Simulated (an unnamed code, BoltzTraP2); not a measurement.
# KYSe2 (invented, CuAu-ordered zincblende type): deformation potentials from strained cells

Wanted: volume and shear deformation potentials of KYSe2 (invented, CuAu-ordered zincblende type), with elastic constants from the same runs. The cell was relaxed beforehand at this level; its volume lies 22.3 % under that of the starting entry.

Method: DFT LDA, scalar-relativistic, plane waves, PAW, in the unnamed code.

### Step 1. Set-up

It takes space group P-4m2 (No. 115, tetragonal). The conventional cell has a = 4.376 Å, b = 4.376 Å, c = 7.549 Å, α = 90.00°, β = 90.00°, γ = 90.00°. Nearest to K lie 4 Se at 3.12 Å. Y has 4 Se at 2.68 Å nearest. Nearest to Se lie 2 Y at 2.68 Å and 2 K at 3.12 Å. Farther neighbours and most contacts between anions are not listed.

### Step 2. Tighter thresholds

The runs that follow take small differences, which need a base closer to rest than an ordinary relaxation gives.

input.yaml reads:

```yaml
crystal:
  lattice:
    - [4.3761593424, 0.0, 0.0]
    - [0.0, 4.3761593424, 0.0]
    - [0.0, 0.0, 7.5487141325]
  atoms:
    - { symbol: K, position: [0.0, 0.0, 0.0] }
    - { symbol: "Y", position: [0.5, 0.5, 0.5] }
    - { symbol: Se, position: [0.0, 0.5, 0.2939272854] }
    - { symbol: Se, position: [0.5, 0.0, 0.7060727146] }
kpoints:
  mp_grid: { grid: [6, 6, 4] }
hamiltonian:
  xc: lda
scf:
  occupations: { method: fixed }
output:
  forces: true
  stress: true
  eigenvalues: true
relax:
  adjacent_minimum: "off"
  f_tol: 0.001
  max_steps: 60
  cell: { stress_tol: 0.01 }
```

Started as:

```sh
> dft run input.yaml --threads 2 --pin off --max-ram 5120MiB --backend cpu --events-out ev --progress --plain --runs-dir out
```

Numbers of over 12 decimals in the logs are rounded to 6 here.

The log of the run:

```text
Engine: dft, aarch64-unknown-linux-gnu
Pseudopotentials: kind: paw
Pseudopotential: K, paw, valence charge 9, recommended cutoff 420 eV (normal), K.paw
Pseudopotential: Y, paw, valence charge 11, recommended cutoff 420 eV (normal), Y.paw
Pseudopotential: Se, paw, valence charge 16, recommended cutoff 420 eV (normal), Se.paw
Functional definition: SPW92
  exchange = slater_x
  correlation = pw_c
[...]
F+E_penalty+E_count = -16014.15944063 eV   max|allowed force component| = 5.578e-4 eV/Å   (the final SCF, on the basis selected at the relaxed cell)
  cell:  # Å, volume = 144.6136 Å³
    - [4.374678, 0.0, 0]
    - [0.0, 4.374678, 0.0]
    - [0, 0.0, 7.556435]
  atoms:
    - { symbol: K, position: [0, 0.0, 0] }
    - { symbol: Y, position: [0.5, 0.5, 0.5] }
    - { symbol: Se, position: [0, 0.5, 0.293991] }
    - { symbol: Se, position: [0.5, 0.0, 0.706009] }
[key lines of the parts left out:]
SCF converged after 5 iterations
Free energy (F): -16014.159441 eV
Fermi energy:    3.636508 eV
P = ⅓ Tr σ = -0.0002 GPa (-0.002 kbar)
```

Elapsed: 41 s, on 2 threads of Arm Neoverse N1, shared host; peak memory 0.43 GiB; 82 s of CPU time.

The steps of the relaxation:

```csv
step,energy less that of the first step (eV),largest force component (eV/Å),pressure (GPa),volume (Å³)
1,0.0000,0.0019,0.01,144.56
2,0.0000,0.0009,0.00,144.61
3,0.0000,0.0006,0.00,144.61
4*,0.0000,0.0006,0.00,144.61
```

Relaxation steps marked * repeat the geometry before them on a plane-wave basis chosen anew for their cell, so energy and pressure can jump there.

Forces are held to the 8 operations that the run works with; a distortion that breaks them can't arise in this run.

```csv
"conventional cell, symmetrised",before,after,change
a (Å),4.376,4.375,-0.0 %
b (Å),4.376,4.375,-0.0 %
c (Å),7.549,7.556,+0.1 %
volume (Å³/atom),36.14,36.15,+0.0 %
```

Final coordinates:

```cif
data_structure
_symmetry_space_group_name_H-M 'P 1'
_symmetry_Int_Tables_number 1
_cell_length_a 4.3747
_cell_length_b 4.3747
_cell_length_c 7.5564
_cell_angle_alpha 90.000
_cell_angle_beta 90.000
_cell_angle_gamma 90.000
_cell_volume 144.61
loop_
_atom_site_label
_atom_site_type_symbol
_atom_site_fract_x
_atom_site_fract_y
_atom_site_fract_z
_atom_site_occupancy
K1 K 0.00000 0.00000 0.00000 1
Y2 Y 0.50000 0.50000 0.50000 1
Se3 Se 0.00000 0.50000 0.29399 1
Se4 Se 0.50000 0.00000 0.70601 1
```

Numbers from this step:

* free energy: -16014.1594 eV
* pressure: -2.35e-4 GPa
* energy per atom: -4003.5399 eV
* volume per atom: 36.15 Å³
* VBM k: 0, 0, 0
* CBM k: 0, 0, 0
* gap on the ground-state mesh: 2.528 eV
* direct gap on the ground-state mesh: 2.528 eV

### Step 3. Curvature at the band edges

Central differences along 13 directions give the curvature at each extremum. Two step lengths are used, which the caption names.

input.yaml reads:

```yaml
crystal:
  lattice:
    - [4.3746781709, 0.0, 0.0]
    - [0.0, 4.3746781709, 0.0]
    - [0.0, 0.0, 7.5564352342]
  atoms:
    - { symbol: K, position: [0.0, 0.0, 0.0] }
    - { symbol: "Y", position: [0.5, 0.5, 0.5] }
    - { symbol: Se, position: [0.0, 0.5, 0.2939914541] }
    - { symbol: Se, position: [0.5, 0.0, 0.7060085459] }
kpoints:
  mp_grid: { grid: [6, 6, 4] }
hamiltonian:
  xc: lda
scf:
  occupations: { method: gaussian, width: 0.01 }
  n_extra_bands: 10
output:
  eigenvalues: true
  eigenstates:
    kpoints:
      - [0.0, 0.0, 0.0]
      - [0.005570013, 0.0, 0.0]
      - [0.0, 0.005570013, 0.0]
      - [0.0, 0.0, 0.009621152]
      - [0.003938594, 0.003938594, 0.0]
      - [0.003938594, -0.003938594, 0.0]
      - [0.003938594, 0.0, 0.006803182]
      - [0.003938594, 0.0, -0.006803182]
      [... 204 more points cut here ...]
checkpoint:
  read: start.run
  write: ck
  compress: false
  write_wavefunctions: false
  write_every: 100000
```

The log of the run:

```text
[...]
Crystal: 4 atoms, lattice volume = 144.614 Å³
Basis set: ecut = 420 eV, 2897 PW (Γ)
Bands: 36, of which v1, the nominal top of the filled ones, is band 26 counted from 1 (25 counted from 0)
Symmetry: 8 space group operations
[...]
k-points: 30 of 144 (time reversal used)
[...]
--- Band table (eV; the first three rows and the last of 30) ---
  k-point 0: bands = [... 22 lower, 2.4395, 2.4395, 3.6365, 3.6365, 6.1647, 6.9929, 7.0499, 7.6247, ... 6 higher]
  k-point 1: bands = [... 22 lower, 2.4488, 2.4488, 3.6183, 3.6183, 6.3980, 6.9954, 7.2924, 7.6268, ... 6 higher]
  k-point 2: bands = [... 22 lower, 2.4583, 2.4583, 3.5999, 3.5999, 6.6112, 7.0687, 7.6289, 7.8479, ... 6 higher]
  k-point 29: bands = [... 22 lower, 2.4564, 2.9422, 3.0395, 3.0395, 6.2485, 6.2485, 7.5403, 7.8421, ... 6 higher]
[key lines of the parts left out:]
SCF converged after 2 iterations
Free energy (F): -16014.159441 eV
Fermi energy:    4.900599 eV
```

It took 84 s on 2 threads; peak memory 0.74 GiB.

This step gave:

```yaml
gap: 2.528 eV
least_direct_gap_at_the_extrema: 2.528 eV
```

Principal masses from central differences at 0.008 and 0.03 1/Å; none where several bands meet, where no mass tensor could be fitted or where the gap at the point is too small for a parabola. Band extrema:

```csv
band,point,k1,k2,k3,valleys in the zone,degeneracy,E - E_VBM (eV),direct gap there (eV),m1 (m_e),m2 (m_e),m3 (m_e),DOS mass of one valley (m_e),conductivity mass (m_e),non-parabolicity (1/eV)
conduction,Γ,0,0,0,1,1,2.528,2.528,0.352,0.352,0.558,0.41,0.401,-
conduction,M,-0.5,-0.5,0,1,2,2.606,2.941,-,-,-,-,-,-
valence,Γ,0,0,0,1,2,0,2.528,-,-,-,-,-,-
valence,M,-0.5,-0.5,0,1,1,-0.3344,2.941,0.822,5.78,5.78,3.02,1.92,-
```

The refined gap is 2.528 eV, within a few meV of the value on the ground-state mesh.

### Step 4. Strained cell: uniform, +0.5 %

Uniform scaling of the cell gives the volume potentials and the stiffness against it.

The cell differs from the one that the last finished run ended in (a 4.375 → 4.397 Å, b 4.375 → 4.397 Å, c 7.556 → 7.594 Å).

input.yaml reads:

```yaml
crystal:
  lattice:
    - [4.3965515618, 0.0, 0.0]
    - [0.0, 4.3965515618, 0.0]
    - [0.0, 0.0, 7.5942174104]
  atoms:
    - { symbol: K, position: [0.0, 0.0, 0.0] }
    - { symbol: "Y", position: [0.5, 0.5, 0.5] }
    - { symbol: Se, position: [0.0, 0.5, 0.2939914541] }
    - { symbol: Se, position: [0.5, 0.0, 0.7060085459] }
kpoints:
  mp_grid: { grid: [4, 4, 4] }
hamiltonian:
  xc: lda
scf:
  occupations: { method: gaussian, width: 0.01 }
  n_extra_bands: 8
output:
  forces: true
  stress: true
  eigenvalues: true
  eigenstates: { kpoints: [[0.0, 0.0, 0.0], [0.5, 0.5, 0.0], [0.0, 0.0, 0.0]] }
  write_potential: true
  volumetric_format: npy
relax:
  adjacent_minimum: "off"
  f_tol: 0.002
  max_steps: 30
```

The log of the run:

```text
[...]
k-point 17: bands = [... 22 lower, 2.3437, 2.8498, 2.9252, 2.9252, 6.1309, 6.1309, 7.3943, 7.6678, ... 4 higher]
--- Relaxed structure (4 steps of the walk, 4 accepted, 0 SCFs on fresh bases) ---
  F+E_penalty+E_count = -16014.15446836 eV   max|allowed force component| = 3.872e-5 eV/Å
  atoms:
    - { symbol: K, position: [0, 0.0, 0.0] }
    - { symbol: Y, position: [0.5, 0.5, 0.5] }
    - { symbol: Se, position: [0, 0.5, 0.295417] }
    - { symbol: Se, position: [0.5, 0.0, 0.704583] }
[key lines of the parts left out:]
SCF converged after 4 iterations
Free energy (F): -16014.154468 eV
Fermi energy:    4.765106 eV
P = ⅓ Tr σ = -0.3984 GPa (-3.984 kbar)
```

Elapsed: 26 s, on 2 threads; peak memory 0.4 GiB.

Step by step:

```csv
step,energy less that of the first step (eV),largest force component (eV/Å)
1,0.0000,0.0786
2,-0.0006,0.0463
3,-0.0009,0.0002
4,-0.0009,0.0000
```

The run keeps the 8 symmetry operations that it works with, so distortions that break them were not tested.

The atoms that moved most (Å):

```csv
atom,dx,dy,dz,length
Se3,0.000,0.000,0.011,0.011
Se4,0.000,0.000,-0.011,0.011
```

The relaxed structure:

```xyz
4
Lattice="4.3966 0.0000 0.0000 0.0000 4.3966 0.0000 0.0000 0.0000 7.5942" Properties=species:S:1:pos:R:3 pbc="T T T"
K     0.0000    0.0000    0.0000
Y     2.1983    2.1983    3.7971
Se    0.0000    2.1983    2.2435
Se    2.1983    0.0000    5.3508
```

A gap read on the k-mesh alone can miss the band edges.

From the run's Fermi level; bands 1 to 26 are filled. Levels at the listed points:

```csv
k1,k2,k3,band 24 (eV),band 25 (eV),band 26 (eV),band 27 (eV),band 28 (eV),band 29 (eV)
0,0,0,-2.441,-1.248,-1.248,1.248,2.132,2.159
0.5,0.5,0,-1.842,-1.842,-1.571,1.359,1.359,2.706
0,0,0,-2.441,-1.248,-1.248,1.248,2.132,2.159
```

The pressure is -0.40 GPa.

### Step 5. Strained cell: uniform, -0.5 %

The same strain reversed: the difference of the two runs gives the linear term.

The cell differs from the one that the last finished run ended in (a 4.397 → 4.353 Å, b 4.397 → 4.353 Å, c 7.594 → 7.519 Å).

Changes to input.yaml since step 4:

```diff
@@ -2,5 +2,5 @@
   lattice:
-    - [4.3965515618, 0.0, 0.0]
-    - [0.0, 4.3965515618, 0.0]
-    - [0.0, 0.0, 7.5942174104]
+    - [4.3528047801, 0.0, 0.0]
+    - [0.0, 4.3528047801, 0.0]
+    - [0.0, 0.0, 7.518653058]
   atoms:
```

The log of the run:

```text
[...]
Crystal: 4 atoms, lattice volume = 142.455 Å³
Basis set: ecut = 420 eV, 2753 PW (Γ)
Bands: 34, of which v1, the nominal top of the filled ones, is band 26 counted from 1 (25 counted from 0)
Symmetry: 8 space group operations
[...]
k-points: 18 of 64 (time reversal used)
[...]
k-point 17: bands = [... 22 lower, 2.5738, 3.0393, 3.1589, 3.1589, 6.3702, 6.3702, 7.6915, 8.0232, ... 4 higher]
--- Relaxed structure (4 steps of the walk, 4 accepted, 0 SCFs on fresh bases) ---
  F+E_penalty+E_count = -16014.15431529 eV   max|allowed force component| = 3.161e-4 eV/Å
  atoms:
    - { symbol: K, position: [0, 0.0, 2.307226390943822e-19] }
    - { symbol: Y, position: [0.5, 0.5, 0.5] }
    - { symbol: Se, position: [0, 0.5, 0.292534] }
    - { symbol: Se, position: [0.5, 0.0, 0.707466] }
[key lines of the parts left out:]
SCF converged after 4 iterations
Free energy (F): -16014.154315 eV
Fermi energy:    5.040904 eV
P = ⅓ Tr σ = 0.4325 GPa (4.325 kbar)
```

Run time: 26 s. Hardware: 2 threads; peak memory 0.4 GiB.

Step by step:

```csv
step,energy less that of the first step (eV),largest force component (eV/Å)
1,0.0000,0.0856
2,-0.0005,0.0579
3,-0.0009,0.0006
4,-0.0009,0.0003
```

The run keeps the 8 symmetry operations that it works with, so distortions that break them were not tested.

The atoms that moved most (Å):

```csv
atom,dx,dy,dz,length
Se4,0.000,0.000,0.011,0.011
Se3,0.000,0.000,-0.011,0.011
```

Final coordinates:

```cif
data_structure
_symmetry_space_group_name_H-M 'P 1'
_symmetry_Int_Tables_number 1
_cell_length_a 4.3528
_cell_length_b 4.3528
_cell_length_c 7.5187
_cell_angle_alpha 90.000
_cell_angle_beta 90.000
_cell_angle_gamma 90.000
_cell_volume 142.46
loop_
_atom_site_label
_atom_site_type_symbol
_atom_site_fract_x
_atom_site_fract_y
_atom_site_fract_z
_atom_site_occupancy
K1 K 0.00000 0.00000 0.00000 1
Y2 Y 0.50000 0.50000 0.50000 1
Se3 Se 0.00000 0.50000 0.29253 1
Se4 Se 0.50000 0.00000 0.70747 1
```

From the run's Fermi level; bands 1 to 26 are filled. Levels at the listed points:

```csv
k1,k2,k3,band 24 (eV),band 25 (eV),band 26 (eV),band 27 (eV),band 28 (eV),band 29 (eV)
0,0,0,-2.481,-1.279,-1.279,1.279,2.05,2.139
0.5,0.5,0,-1.885,-1.885,-1.625,1.325,1.325,2.779
0,0,0,-2.481,-1.279,-1.279,1.279,2.05,2.139
```

The pressure is 0.43 GPa.

First to last step the energy falls by 0.001 eV; the largest move, 0.011 Å, is that of Se4 and 1 other atom alike.

### Step 6. Strained cell: along x, +0.5 %

A stretch along x gives the potentials and stresses for that axis.

The cell differs from the one that the last finished run ended in (a 4.353 → 4.397 Å, b 4.353 → 4.375 Å, c 7.519 → 7.556 Å).

Changes to input.yaml since step 5:

```diff
@@ -2,5 +2,5 @@
   lattice:
-    - [4.3528047801, 0.0, 0.0]
-    - [0.0, 4.3528047801, 0.0]
-    - [0.0, 0.0, 7.518653058]
+    - [4.3965515618, 0.0, 0.0]
+    - [0.0, 4.3746781709, 0.0]
+    - [0.0, 0.0, 7.5564352342]
   atoms:
```

The log of the run:

```text
[...]
Crystal: 4 atoms, lattice volume = 145.337 Å³
Basis set: ecut = 420 eV, 2913 PW (Γ)
Bands: 34, of which v1, the nominal top of the filled ones, is band 26 counted from 1 (25 counted from 0)
Symmetry: 4 space group operations
[...]
k-points: 27 of 64 (time reversal used)
[...]
--- Relaxed structure (5 steps of the walk, 4 accepted, 0 SCFs on fresh bases) ---
  F+E_penalty+E_count = -16014.15680460 eV   max|allowed force component| = 1.244e-3 eV/Å
  atoms:
    - { symbol: K, position: [0.0, 0.0, -0.000401396] }
    - { symbol: Y, position: [0.500000, 0.500000, 0.499596] }
    - { symbol: Se, position: [0.0, 0.500000, 0.294873] }
    - { symbol: Se, position: [0.500000, 0.0, 0.705932] }
[key lines of the parts left out:]
SCF converged after 2 iterations
Free energy (F): -16014.156805 eV
Fermi energy:    4.860985 eV
P = ⅓ Tr σ = -0.1254 GPa (-1.254 kbar)
```

Elapsed: 47 s, on 2 threads; peak memory 0.43 GiB; 93 s of CPU time.

Step by step:

```csv
step,energy less that of the first step (eV),largest force component (eV/Å)
1,0.0000,0.0641
2,0.0000,0.0820
3,-0.0003,0.0148
4,-0.0003,0.0013
5,-0.0003,0.0012
```

Relaxation step 2 was tried and not accepted.

Forces are held to the 4 operations that the run works with; a distortion that breaks them can't arise in this run.

Final coordinates:

```xyz
4
Lattice="4.3966 0.0000 0.0000 0.0000 4.3747 0.0000 0.0000 0.0000 7.5564" Properties=species:S:1:pos:R:3 pbc="T T T"
K     0.0000    0.0000   -0.0030
Y     2.1983    2.1873    3.7752
Se    0.0000    2.1873    2.2282
Se    2.1983    0.0000    5.3343
```

From the run's Fermi level; bands 1 to 26 are filled. Levels at the listed points:

```csv
k1,k2,k3,band 24 (eV),band 25 (eV),band 26 (eV),band 27 (eV),band 28 (eV),band 29 (eV)
0,0,0,-2.455,-1.284,-1.253,1.253,2.1,2.153
0.5,0.5,0,-1.867,-1.853,-1.592,1.335,1.344,2.712
0,0,0,-2.455,-1.284,-1.253,1.253,2.1,2.153
```

### Step 7. Strained cell: along x, -0.5 %

The opposite sign, so that central differences cancel the even orders.

The cell differs from the one that the last finished run ended in (a 4.397 → 4.353 Å).

Changes to input.yaml since step 6:

```diff
@@ -2,3 +2,3 @@
   lattice:
-    - [4.3965515618, 0.0, 0.0]
+    - [4.3528047801, 0.0, 0.0]
     - [0.0, 4.3746781709, 0.0]
```

The log of the run:

```text
[...]
Crystal: 4 atoms, lattice volume = 143.891 Å³
Basis set: ecut = 420 eV, 2837 PW (Γ)
Bands: 34, of which v1, the nominal top of the filled ones, is band 26 counted from 1 (25 counted from 0)
Symmetry: 4 space group operations
[...]
k-points: 27 of 64 (time reversal used)
[...]
k-point 26: bands = [... 22 lower, 2.4997, 2.9737, 3.0704, 3.0856, 6.2879, 6.2961, 7.5973, 7.9173, ... 4 higher]
--- Relaxed structure (5 steps of the walk, 4 accepted, 0 SCFs on fresh bases) ---
  F+E_penalty+E_count = -16014.15673190 eV   max|allowed force component| = 1.210e-3 eV/Å
  atoms:
    - { symbol: K, position: [0.0, 0.0, 0.000401571] }
    - { symbol: Y, position: [0.5, 0.5, 0.500403] }
    - { symbol: Se, position: [0.0, 0.5, 0.293056] }
    - { symbol: Se, position: [0.5, 0.0, 0.706140] }
[key lines of the parts left out:]
SCF converged after 2 iterations
Free energy (F): -16014.156732 eV
Fermi energy:    4.958109 eV
P = ⅓ Tr σ = 0.1307 GPa (1.307 kbar)
```

Elapsed: 46 s, on 2 threads; peak memory 0.43 GiB.

Relaxation path:

```csv
step,energy less that of the first step (eV),largest force component (eV/Å)
1,0.0000,0.0694
2,0.0000,0.0867
3,-0.0003,0.0152
4,-0.0004,0.0012
5,-0.0004,0.0012
```

Relaxation step 2 was tried and not accepted.

The run keeps the 4 symmetry operations that it works with, so distortions that break them were not tested.

The relaxed structure:

```cif
data_structure
_symmetry_space_group_name_H-M 'P 1'
_symmetry_Int_Tables_number 1
_cell_length_a 4.3528
_cell_length_b 4.3747
_cell_length_c 7.5564
_cell_angle_alpha 90.000
_cell_angle_beta 90.000
_cell_angle_gamma 90.000
_cell_volume 143.89
loop_
_atom_site_label
_atom_site_type_symbol
_atom_site_fract_x
_atom_site_fract_y
_atom_site_fract_z
_atom_site_occupancy
K1 K 0.00000 0.00000 0.00040 1
Y2 Y 0.50000 0.50000 0.50040 1
Se3 Se 0.00000 0.50000 0.29306 1
Se4 Se 0.50000 0.00000 0.70614 1
```

From the run's Fermi level; bands 1 to 26 are filled. Levels at the listed points:

```csv
k1,k2,k3,band 24 (eV),band 25 (eV),band 26 (eV),band 27 (eV),band 28 (eV),band 29 (eV)
0,0,0,-2.464,-1.29,-1.258,1.258,2.064,2.131
0.5,0.5,0,-1.89,-1.875,-1.62,1.325,1.334,2.757
0,0,0,-2.464,-1.29,-1.258,1.258,2.064,2.131
```

From the first step to the last the energy fell by 0.000 eV, and the largest move was 0.007 Å (Se3).

### Step 8. Strained cell: along z, +0.5 %

A stretch along z gives the potentials and stresses for that axis.

The cell differs from the one that the last finished run ended in (a 4.353 → 4.375 Å, c 7.556 → 7.594 Å).

Changes to input.yaml since step 7:

```diff
@@ -2,5 +2,5 @@
   lattice:
-    - [4.3528047801, 0.0, 0.0]
+    - [4.3746781709, 0.0, 0.0]
     - [0.0, 4.3746781709, 0.0]
-    - [0.0, 0.0, 7.5564352342]
+    - [0.0, 0.0, 7.5942174104]
   atoms:
```

The log of the run:

```text
[...]
Crystal: 4 atoms, lattice volume = 145.337 Å³
Basis set: ecut = 420 eV, 2937 PW (Γ)
Bands: 34, of which v1, the nominal top of the filled ones, is band 26 counted from 1 (25 counted from 0)
Symmetry: 8 space group operations
[...]
k-points: 18 of 64 (time reversal used)
[...]
k-point 17: bands = [... 22 lower, 2.4267, 2.9093, 2.9987, 2.9987, 6.2150, 6.2150, 7.5065, 7.8096, ... 4 higher]
--- Relaxed structure (4 steps of the walk, 4 accepted, 0 SCFs on fresh bases) ---
  F+E_penalty+E_count = -16014.15664246 eV   max|allowed force component| = 6.161e-5 eV/Å
  atoms:
    - { symbol: K, position: [0, 0.0, 0] }
    - { symbol: Y, position: [0.500000, 0.500000, 0.500000] }
    - { symbol: Se, position: [0, 0.500000, 0.294406] }
    - { symbol: Se, position: [0.500000, 0.0, 0.705594] }
[key lines of the parts left out:]
SCF converged after 2 iterations
Free energy (F): -16014.156642 eV
Fermi energy:    4.860779 eV
P = ⅓ Tr σ = -0.1539 GPa (-1.539 kbar)
```

Run time: 25 s. Hardware: 2 threads; peak memory 0.4 GiB; 49 s of CPU time.

(Part 1 of 2 ends here.)

[Launcher and loader lines and one remark on files are left out of these logs.]

[Logs are printed without paths, hosts, clocks, repeated set-up lines and the standing remarks that a program may print on its own settings, such as how far it seeks lower states.]

[Hosts, paths, dates, database ids (printed as entryN), source tags and the programs' standing remarks are cut or masked in the printed files.]
